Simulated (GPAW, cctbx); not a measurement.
# What do these deviations say about the bonding?

KZn6Ge, Fm-3m (no. 225), a = 8.5736 Å, b = 8.5736 Å, c = 8.5736 Å, α = 90.00°, β = 90.00°, γ = 90.00°.

| atom | mult. | x | y | z |
| --- | --- | --- | --- | --- |
| Ge1 | 4 | 0 | 0 | 0 |
| Zn1 | 24 | 1/4 | 0 | 3/4 |
| K1 | 4 | 1/2 | 0 | 0 |

The cell comes from substitution in a known structure type and wasn't matched to any measured phase.

Absolute values of the static structure factors of the conventional cell from DFT (PBE, GPAW) against free spherical atoms, in electrons:

```csv
hkl,d (Å),free atoms,crystal
111,4.950,51.12,51.12
020,4.287,38.35,37.80
022,3.031,37.45,37.00
131,2.585,47.52,47.35
222,2.475,735.68,733.47
040,2.143,699.54,697.64
133,1.967,45.77,45.45
042,1.917,34.30,33.86
242,1.750,33.18,32.91
333,1.650,44.20,44.16
```

**Question.** Which way does charge move, and which reflections show it best?

Project each element's phase sum on the total phase. At low angle |F| should rise if density moves to atoms that scatter in phase and fall if it moves to atoms that scatter against it.

| hkl | Ge in phase | Zn in phase | K in phase | change (e) | (%) |
| --- | --- | --- | --- | --- | --- |
| 111 | +4.0 | 0.0 | -4.0 | 0.00 | 0.0 |
| 020 | -4.0 | +8.0 | -4.0 | -0.54 | -1.4 |
| 022 | -4.0 | +8.0 | -4.0 | -0.46 | -1.2 |
| 131 | +4.0 | 0.0 | -4.0 | -0.17 | -0.4 |
| 222 | +4.0 | +24.0 | +4.0 | -2.22 | -0.3 |
| 040 | +4.0 | +24.0 | +4.0 | -1.91 | -0.3 |
| 133 | +4.0 | 0.0 | -4.0 | -0.32 | -0.7 |
| 042 | -4.0 | +8.0 | -4.0 | -0.43 | -1.3 |

Low-angle reflections that set elements apart and change by more than 0.05 e: 020, 022, 131, 133 and 042. The real-space density gives Voronoi charges Ge -0.06, Zn +0.01, K -0.02 e. The signs that these charges predict hold for 020, 022 and 042 and fail for 131 and 133, so the simple rule can't give the direction here. The reflections see the density near the nuclei and the atoms' change of size and shape; Voronoi cells count what crosses the midplanes.

Wall times of the underlying runs (KZn6Ge), on shared hosts:

| program | run | level | atoms | k-mesh | cutoff | hardware | wall time |
| --- | --- | --- | --- | --- | --- | --- | --- |
| GPAW | relaxation | PBE | 8 | 4×4×4 | 570 eV | 4 MPI ranks of Arm Neoverse V1 | 2.1 min |
| GPAW | SCF and density | PBE | 8 | 5×5×5 | 450 eV | 4 MPI ranks of Arm Neoverse V1 | 28 s |
| cctbx | structure factors | – | – | – | – | 1 thread of Arm Neoverse V1 | 0.4 s |

Each time is that of one step. Some steps read the files of earlier runs, which need not all be listed here.

[Outputs are excerpts: Python notices, other lines and further rows are left out; steps that failed or that the build refused (PBEsol, TPSS) are not shown.]

[Logs are printed without paths, hosts, clocks, repeated set-up lines and the standing remarks that a program may print on its own settings, such as how far it seeks lower states.]
